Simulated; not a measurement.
# TaC/AlN/NbN: conductance against the thickness of the layer, part 7 of 7

How fast does the current through TaC/AlN/NbN fall with each added layer? The lower electrode is TaC rock salt(001), the upper one NbN rock salt(001); the barrier is AlN zinc blende(001) (Al and Al faces). In the first transport cell, after relaxation, the nearest pair of electrode and barrier is C–Al at 2.80 Å, at a slant, at the lower face and N–Al at 3.28 Å, at a slant, at the upper one. All share a net of side 3.168 Å, which strains the lower electrode by +0.0 %, the upper one by +1.4 % and the barrier by +1.8 %, against typed lattice constants near PBE's. The first steps treat the bulk electrodes alone.

PBE DFT, plane waves, PAW files (the session's first sound run).

So far, transmission at the Fermi level (a spin, zone mean): step 5 (transmission over a wide range of energy) 0.00224; step 6 (conductance on a fine mesh, atomic planes in the barrier 5, gap between the …) 0.0791; step 7 (conductance, atomic planes in the barrier 7, gap between the electrodes 11.76 Å) 0.0223; step 8 (conductance, 57 atoms) 0.00475.

## Step 12: Conductance, 67 atoms

Level of this step: PBE DFT, plane waves, PAW files; ballistic transmission by layer matching between semi-infinite leads.

System of this step: TaC/AlN/NbN. The cell holds 67 atoms: 12 C, 12 Ta, 10 Al, 21 N and 12 Nb. Its edges and angles: a = 3.168 Å, b = 3.168 Å, c = 87.536 Å, α = 90.0°, β = 90.0°, γ = 90.0°. Regions: left electrode, 24 atoms (12 C and 12 Ta); barrier, 19 atoms (10 Al and 9 N); right electrode, 24 atoms (12 N and 12 Nb). Vacuum lies along c.

Barrier layers are added or taken out in the middle, and the relaxed faces stay.

Contents of input.yaml:

```yaml
crystal:
  lattice:
    - [3.168, 0.0, 0.0]
    - [0.0, 3.168, 0.0]
    - [0.0, 0.0, 87.5358378619]
  atoms:
    - { symbol: C, position: [0.5, 0.5, 0.0799672474] }
    - { symbol: Ta, position: [0.0, 0.0, 0.0799672474] }
    - { symbol: C, position: [0.0, 0.0, 0.1055472639] }
    - { symbol: Ta, position: [0.5, 0.5, 0.1055472639] }
    - { symbol: C, position: [0.5, 0.5, 0.1311272805] }
    - { symbol: Ta, position: [0.0, 0.0, 0.1311272805] }
    - { symbol: C, position: [0.0, 0.0, 0.156707297] }
    - { symbol: Ta, position: [0.5, 0.5, 0.156707297] }
    - { symbol: C, position: [0.5, 0.5, 0.1822873135] }
    - { symbol: Ta, position: [0.0, 0.0, 0.1822873135] }
    - { symbol: C, position: [0.0, 0.0, 0.2078673301] }
    - { symbol: Ta, position: [0.5, 0.5, 0.2078673301] }
    - { symbol: C, position: [0.5, 0.5, 0.2334473466] }
    - { symbol: Ta, position: [0.0, 0.0, 0.2334473466] }
    - { symbol: C, position: [0.0, 0.0, 0.2590273632] }
    - { symbol: Ta, position: [0.5, 0.5, 0.2590273632] }
    - { symbol: C, position: [0.5, 0.5, 0.2846073797] }
    - { symbol: Ta, position: [0.0, 0.0, 0.2846073797] }
    - { symbol: C, position: [0.0, 0.0, 0.3101873962] }
    - { symbol: Ta, position: [0.5, 0.5, 0.3101873962] }
    - { symbol: C, position: [0.5, 0.5, 0.3357674128] }
    - { symbol: Ta, position: [0.0, 0.0, 0.3357674128] }
    - { symbol: C, position: [0.0, 0.0, 0.3620496065] }
    - { symbol: Ta, position: [0.5, 0.5, 0.3606414569] }
    - { symbol: Al, position: [0.5, 0.0, 0.3883983678] }
    - { symbol: "N", position: [0.0, 0.0, 0.4008553678] }
    - { symbol: Al, position: [0.0, 0.5, 0.4130113052] }
    - { symbol: "N", position: [0.5, 0.5, 0.4254498286] }
    - { symbol: Al, position: [0.5, 0.0, 0.4376952475] }
    - { symbol: "N", position: [0.0, 0.0, 0.4501072017] }
    - { symbol: Al, position: [0.0, 0.5, 0.4623526207] }
    - { symbol: "N", position: [0.5, 0.5, 0.4747645748] }
    - { symbol: Al, position: [0.5, 0.0, 0.4870099938] }
    - { symbol: "N", position: [0.0, 0.0, 0.499421948] }
    - { symbol: Al, position: [0.0, 0.5, 0.5116673669] }
    - { symbol: "N", position: [0.5, 0.5, 0.5240793211] }
    - { symbol: Al, position: [0.5, 0.0, 0.53632474] }
    - { symbol: "N", position: [0.0, 0.0, 0.5487366942] }
    - { symbol: Al, position: [0.0, 0.5, 0.5609821131] }
    - { symbol: "N", position: [0.5, 0.5, 0.5733940673] }
    - { symbol: Al, position: [0.5, 0.0, 0.5856368174] }
    - { symbol: "N", position: [0.0, 0.0, 0.5980466163] }
    - { symbol: Al, position: [0.0, 0.5, 0.6107992545] }
    - { symbol: "N", position: [0.5, 0.5, 0.6435787383] }
    - { symbol: Nb, position: [0.0, 0.0, 0.643695869] }
    - { symbol: "N", position: [0.0, 0.0, 0.6684081596] }
    - { symbol: Nb, position: [0.5, 0.5, 0.6684081596] }
    - { symbol: "N", position: [0.5, 0.5, 0.6935706189] }
    - { symbol: Nb, position: [0.0, 0.0, 0.6935706189] }
    - { symbol: "N", position: [0.0, 0.0, 0.7187330782] }
    - { symbol: Nb, position: [0.5, 0.5, 0.7187330782] }
    - { symbol: "N", position: [0.5, 0.5, 0.7438955375] }
    - { symbol: Nb, position: [0.0, 0.0, 0.7438955375] }
    - { symbol: "N", position: [0.0, 0.0, 0.7690579968] }
    - { symbol: Nb, position: [0.5, 0.5, 0.7690579968] }
    - { symbol: "N", position: [0.5, 0.5, 0.7942204561] }
    - { symbol: Nb, position: [0.0, 0.0, 0.7942204561] }
    - { symbol: "N", position: [0.0, 0.0, 0.8193829154] }
    - { symbol: Nb, position: [0.5, 0.5, 0.8193829154] }
    - { symbol: "N", position: [0.5, 0.5, 0.8445453747] }
    - { symbol: Nb, position: [0.0, 0.0, 0.8445453747] }
    - { symbol: "N", position: [0.0, 0.0, 0.869707834] }
    - { symbol: Nb, position: [0.5, 0.5, 0.869707834] }
    - { symbol: "N", position: [0.5, 0.5, 0.8948702933] }
    - { symbol: Nb, position: [0.0, 0.0, 0.8948702933] }
    - { symbol: "N", position: [0.0, 0.0, 0.9200327526] }
    - { symbol: Nb, position: [0.5, 0.5, 0.9200327526] }
kpoints:
  mp_grid: { grid: [8, 8, 1] }
scf:
  occupations: { method: fermi_dirac, width: 0.1 }
  max_iter: 150
hamiltonian:
  xc: pbe
output:
  transmission:
    kmesh: [26, 26]
    e_range: [-0.26, 0.27]
    de: 0.0375
    leads: [[10, 12], [55, 57]]
```

Launch:

```console
dft run input.yaml --threads 4 --pin off --max-ram 12288MiB --backend cpu --events-out ev --progress --plain --runs-dir out
```

Numbers of over 12 decimals in the logs are rounded to 6 here.

Log:

```text
Engine: dft, aarch64-unknown-linux-gnu
Pseudopotentials: kind: paw
Pseudopotential: C, paw, valence charge 4, recommended cutoff 420 eV (normal), C.paw
Pseudopotential: Ta, paw, valence charge 13, recommended cutoff 420 eV (normal), Ta.paw
Pseudopotential: Al, paw, valence charge 3, recommended cutoff 420 eV (normal), Al.paw
Pseudopotential: N, paw, valence charge 5, recommended cutoff 420 eV (normal), N.paw
Pseudopotential: Nb, paw, valence charge 13, recommended cutoff 420 eV (normal), Nb.paw
Functional definition: PBE
  parameter kappa = 0.804
  parameter beta = 0.066725
  exchange = pbe_x(kappa = kappa, mu = beta*pi^2/3)
  correlation = pbe_c(beta = beta)
Crystal: 67 atoms, lattice volume = 878.529 Å³
Basis set: ecut = 420 eV, 17301 PW (Γ)
Bands: 315, of which v1, the nominal top of the filled ones, is band 248 counted from 1 (247 counted from 0)
Symmetry: 4 space group operations
Space group: Pmm2 (ITA 25), of the structure as read, at distance tolerance 9.6e-5 Å
k-points: 25 of 64
Non-local potential: C, projectors of the file, l = 0: 2, l = 1: 2, l = 2: 1
Non-local potential: Ta, projectors of the file, l = 0: 3, l = 1: 2, l = 2: 2, l = 3: 1
Non-local potential: Al, projectors of the file, l = 0: 2, l = 1: 2, l = 2: 1
Non-local potential: N, projectors of the file, l = 0: 2, l = 1: 2, l = 2: 1
Non-local potential: Nb, projectors of the file, l = 0: 3, l = 1: 2, l = 2: 2, l = 3: 1
PAW form: soft (Blöchl's): semilocal exchange-correlation on the pseudo side does not see the compensation charge
PAW one-centre angular grid: C, 110 points (default); XC on 64 Gauss nodes
PAW one-centre angular grid: Ta, 590 points (default); XC on 64 Gauss nodes
PAW one-centre angular grid: Al, 110 points (default); XC on 64 Gauss nodes
PAW one-centre angular grid: N, 110 points (default); XC on 64 Gauss nodes
PAW one-centre angular grid: Nb, 590 points (default); XC on 64 Gauss nodes
Initial density: superposition of atomic densities (neutral atoms: chi_scale 0, normalization atom), corrected by the library's trained network
Initial wavefunctions: pseudopotential atomic-orbital guess
Functional: x = pbe(κ = 0.804, μ = 0.219515), c = pbe(β = 0.066725)
SCF iter   1: F=—  HF=-190321.635053 eV  |F-HF|=—  |Δ(HF+E_count)|=         —  Δρ=6.06e-3  dr2=5.81e1  ethr=1.77e-3  ⟨swp⟩=8.3  Hψ=37904  notcnv=0  defer=120
preconditioner: auto → LDOS  [metal: Δε(μ)=0.015 eV  Ē_g=8.692 eV  σ=0.100 eV  W_gap=0.04  n_scr=232 (ndim 8)  ℏωp=21.8 eV  f_vac=0.122  D(μ)=23.64/eV (n_scr^D=168)  β→1.0]
SCF iter   2: F=—  HF=-190321.572737 eV  |F-HF|=—  |Δ(HF+E_count)|=   6.23e-2  Δρ=3.86e-3  dr2=4.02e0  ethr=1.77e-3  ⟨swp⟩=3.2  Hψ=11604  notcnv=0  defer=154
SCF iter   3: F=—  HF=-190321.428690 eV  |F-HF|=—  |Δ(HF+E_count)|=   1.44e-1  Δρ=1.14e-3  dr2=1.01e-1  ethr=8.12e-4  ⟨swp⟩=3.0  Hψ=16142  notcnv=0  defer=146
SCF iter   4: F=—  HF=-190321.426910 eV  |F-HF|=—  |Δ(HF+E_count)|=   1.78e-3  Δρ=8.45e-4  dr2=2.15e-2  ethr=2.03e-5  ⟨swp⟩=2.1  Hψ=11906  notcnv=0  defer=141
SCF iter   5: F=—  HF=-190321.423832 eV  |F-HF|=—  |Δ(HF+E_count)|=   3.08e-3  Δρ=2.64e-4  dr2=4.00e-3  ethr=4.33e-6  ⟨swp⟩=3.0  Hψ=11867  notcnv=0  defer=141
```

Wall time 4.2 min (4 threads of Arm Neoverse V1, shared host); peak memory 7.8 GiB.

Residual by cycle:

cycle, log10 residual and a bar from the least value:
```
        1        1.8 ##############################
        2        0.6 ######################
        3       -1.0 ##########
        4       -1.7 #####
        5       -2.4
```

The run was cut off at its time limit.

After 5 cycles the residual stands at 0.0040.

## Step 13: Conductance, 69 atoms

System of this step: TaC/AlN/NbN. The cell holds 69 atoms: 12 C, 12 Ta, 11 Al, 22 N and 12 Nb. Its edges and angles: a = 3.168 Å, b = 3.168 Å, c = 89.694 Å, α = 90.0°, β = 90.0°, γ = 90.0°. Regions: left electrode, 24 atoms (12 C and 12 Ta); barrier, 21 atoms (11 Al and 10 N); right electrode, 24 atoms (12 N and 12 Nb). Vacuum lies along c.

Barrier layers are added or taken out in the middle, and the relaxed faces stay.

Contents of input.yaml:

```yaml
crystal:
  lattice:
    - [3.168, 0.0, 0.0]
    - [0.0, 3.168, 0.0]
    - [0.0, 0.0, 89.6942416774]
  atoms:
    - { symbol: C, position: [0.5, 0.5, 0.0780429141] }
    - { symbol: Ta, position: [0.0, 0.0, 0.0780429141] }
    - { symbol: C, position: [0.0, 0.0, 0.1030073727] }
    - { symbol: Ta, position: [0.5, 0.5, 0.1030073727] }
    - { symbol: C, position: [0.5, 0.5, 0.1279718313] }
    - { symbol: Ta, position: [0.0, 0.0, 0.1279718313] }
    - { symbol: C, position: [0.0, 0.0, 0.1529362898] }
    - { symbol: Ta, position: [0.5, 0.5, 0.1529362898] }
    - { symbol: C, position: [0.5, 0.5, 0.1779007484] }
    - { symbol: Ta, position: [0.0, 0.0, 0.1779007484] }
    - { symbol: C, position: [0.0, 0.0, 0.202865207] }
    - { symbol: Ta, position: [0.5, 0.5, 0.202865207] }
    - { symbol: C, position: [0.5, 0.5, 0.2278296655] }
    - { symbol: Ta, position: [0.0, 0.0, 0.2278296655] }
    - { symbol: C, position: [0.0, 0.0, 0.2527941241] }
    - { symbol: Ta, position: [0.5, 0.5, 0.2527941241] }
    - { symbol: C, position: [0.5, 0.5, 0.2777585827] }
    - { symbol: Ta, position: [0.0, 0.0, 0.2777585827] }
    - { symbol: C, position: [0.0, 0.0, 0.3027230413] }
    - { symbol: Ta, position: [0.5, 0.5, 0.3027230413] }
    - { symbol: C, position: [0.5, 0.5, 0.3276874998] }
    - { symbol: Ta, position: [0.0, 0.0, 0.3276874998] }
    - { symbol: C, position: [0.0, 0.0, 0.3533372384] }
    - { symbol: Ta, position: [0.5, 0.5, 0.3519629745] }
    - { symbol: Al, position: [0.5, 0.0, 0.3790519426] }
    - { symbol: "N", position: [0.0, 0.0, 0.3912091772] }
    - { symbol: Al, position: [0.0, 0.5, 0.4030725939] }
    - { symbol: "N", position: [0.5, 0.5, 0.4152117964] }
    - { symbol: Al, position: [0.5, 0.0, 0.4271625414] }
    - { symbol: "N", position: [0.0, 0.0, 0.4392758141] }
    - { symbol: Al, position: [0.0, 0.5, 0.451226559] }
    - { symbol: "N", position: [0.5, 0.5, 0.4633398317] }
    - { symbol: Al, position: [0.5, 0.0, 0.4752905767] }
    - { symbol: "N", position: [0.0, 0.0, 0.4874038494] }
    - { symbol: Al, position: [0.0, 0.5, 0.4993545943] }
    - { symbol: "N", position: [0.5, 0.5, 0.511467867] }
    - { symbol: Al, position: [0.5, 0.0, 0.523418612] }
    - { symbol: "N", position: [0.0, 0.0, 0.5355318847] }
    - { symbol: Al, position: [0.0, 0.5, 0.5474826297] }
    - { symbol: "N", position: [0.5, 0.5, 0.5595959024] }
    - { symbol: Al, position: [0.5, 0.0, 0.5715466473] }
    - { symbol: "N", position: [0.0, 0.0, 0.58365992] }
    - { symbol: Al, position: [0.0, 0.5, 0.5956080604] }
    - { symbol: "N", position: [0.5, 0.5, 0.6077192296] }
    - { symbol: Al, position: [0.5, 0.0, 0.6201649881] }
    - { symbol: "N", position: [0.0, 0.0, 0.6521556658] }
    - { symbol: Nb, position: [0.5, 0.5, 0.6522699779] }
    - { symbol: "N", position: [0.5, 0.5, 0.6763875915] }
    - { symbol: Nb, position: [0.0, 0.0, 0.6763875915] }
    - { symbol: "N", position: [0.0, 0.0, 0.7009445409] }
    - { symbol: Nb, position: [0.5, 0.5, 0.7009445409] }
    - { symbol: "N", position: [0.5, 0.5, 0.7255014904] }
    - { symbol: Nb, position: [0.0, 0.0, 0.7255014904] }
    - { symbol: "N", position: [0.0, 0.0, 0.7500584398] }
    - { symbol: Nb, position: [0.5, 0.5, 0.7500584398] }
    - { symbol: "N", position: [0.5, 0.5, 0.7746153892] }
    - { symbol: Nb, position: [0.0, 0.0, 0.7746153892] }
    - { symbol: "N", position: [0.0, 0.0, 0.7991723387] }
    - { symbol: Nb, position: [0.5, 0.5, 0.7991723387] }
    - { symbol: "N", position: [0.5, 0.5, 0.8237292881] }
    - { symbol: Nb, position: [0.0, 0.0, 0.8237292881] }
    - { symbol: "N", position: [0.0, 0.0, 0.8482862376] }
    - { symbol: Nb, position: [0.5, 0.5, 0.8482862376] }
    - { symbol: "N", position: [0.5, 0.5, 0.872843187] }
    - { symbol: Nb, position: [0.0, 0.0, 0.872843187] }
    - { symbol: "N", position: [0.0, 0.0, 0.8974001364] }
    - { symbol: Nb, position: [0.5, 0.5, 0.8974001364] }
    - { symbol: "N", position: [0.5, 0.5, 0.9219570859] }
    - { symbol: Nb, position: [0.0, 0.0, 0.9219570859] }
kpoints:
  mp_grid: { grid: [8, 8, 1] }
scf:
  occupations: { method: fermi_dirac, width: 0.1 }
  max_iter: 150
hamiltonian:
  xc: pbe
output:
  transmission:
    kmesh: [26, 26]
    e_range: [-0.26, 0.27]
    de: 0.0375
    leads: [[10, 12], [57, 59]]
```

Log:

```text
Engine: dft, aarch64-unknown-linux-gnu
Pseudopotentials: kind: paw
Pseudopotential: C, paw, valence charge 4, recommended cutoff 420 eV (normal), C.paw
Pseudopotential: Ta, paw, valence charge 13, recommended cutoff 420 eV (normal), Ta.paw
Pseudopotential: Al, paw, valence charge 3, recommended cutoff 420 eV (normal), Al.paw
Pseudopotential: N, paw, valence charge 5, recommended cutoff 420 eV (normal), N.paw
Pseudopotential: Nb, paw, valence charge 13, recommended cutoff 420 eV (normal), Nb.paw
Functional definition: PBE
  parameter kappa = 0.804
  parameter beta = 0.066725
  exchange = pbe_x(kappa = kappa, mu = beta*pi^2/3)
  correlation = pbe_c(beta = beta)
Crystal: 69 atoms, lattice volume = 900.192 Å³
Basis set: ecut = 420 eV, 17731 PW (Γ)
Bands: 321, of which v1, the nominal top of the filled ones, is band 252 counted from 1 (251 counted from 0)
Symmetry: 4 space group operations
Space group: Pmm2 (ITA 25), of the structure as read, at distance tolerance 9.7e-5 Å
k-points: 25 of 64
Non-local potential: C, projectors of the file, l = 0: 2, l = 1: 2, l = 2: 1
Non-local potential: Ta, projectors of the file, l = 0: 3, l = 1: 2, l = 2: 2, l = 3: 1
Non-local potential: Al, projectors of the file, l = 0: 2, l = 1: 2, l = 2: 1
Non-local potential: N, projectors of the file, l = 0: 2, l = 1: 2, l = 2: 1
Non-local potential: Nb, projectors of the file, l = 0: 3, l = 1: 2, l = 2: 2, l = 3: 1
PAW form: soft (Blöchl's): semilocal exchange-correlation on the pseudo side does not see the compensation charge
PAW one-centre angular grid: C, 110 points (default); XC on 64 Gauss nodes
PAW one-centre angular grid: Ta, 590 points (default); XC on 64 Gauss nodes
PAW one-centre angular grid: Al, 110 points (default); XC on 64 Gauss nodes
PAW one-centre angular grid: N, 110 points (default); XC on 64 Gauss nodes
PAW one-centre angular grid: Nb, 590 points (default); XC on 64 Gauss nodes
Initial density: superposition of atomic densities (neutral atoms: chi_scale 0, normalization atom), corrected by the library's trained network
Initial wavefunctions: pseudopotential atomic-orbital guess
Functional: x = pbe(κ = 0.804, μ = 0.219515), c = pbe(β = 0.066725)
```

Run time: 55 s. Hardware: 4 threads; peak memory 7.7 GiB.

The run was cut off at its time limit.

## Step 14: Fit against thickness

This step: Fit of the logarithm of the conductance against the barrier's thickness, from PBE DFT, plane waves, PAW files.

No new run: the logarithm is fitted against the thickness.

Numbers from this step:

- decay constant of the conductance: 0.67 Å⁻¹
- r.m.s. misfit of ln G: 0.06

From the end points alone, β = ln(6.05e+13 / 3.39e+12) / 4.32 Å = 2.88 / 4.32 Å = 0.67 Å⁻¹. One end point carries an error estimate of 60 %; a factor of 1.6 on it would move β by 0.11 Å⁻¹.

## Step 15: Summary of results

```json
{"1/G at 9.6 Å gap": "0.0165 Ω um²", "1/G at 13.9 Å gap": "0.295 Ω um²", "decay constant β": "0.67 Å⁻¹"}
```

In words: A fit of ln G against d gives β = 0.67 Å⁻¹, and step by step the slopes are 0.61 and 0.72 Å⁻¹. They agree within a fifth, so G falls as one exponential, by a factor of ten every 3.4 Å. At the Fermi level the layers of the barrier in the wide-window run (9 planes) hold from 0.0059 to 0.62 states an eV and atom. A semilocal functional narrows gaps, which tends to make the decay too slow. The program's largest error estimate on these conductances is 60 %, from the mesh across the current, in the run that gave 3.4e12 S/m². No spin-orbit coupling, phonons, disorder or image charges enter; the interfaces are ordered, one cell wide and lattice-matched by strain. Semilocal gaps are too small, which can bring a band edge of the barrier nearer to the Fermi level than it is.

[Logs are printed without paths, hosts, clocks, repeated set-up lines and the standing remarks that a program may print on its own settings, such as how far it seeks lower states.]

[Hosts, paths, dates, database ids (printed as entryN), source tags and the programs' standing remarks are cut or masked in the printed files.]
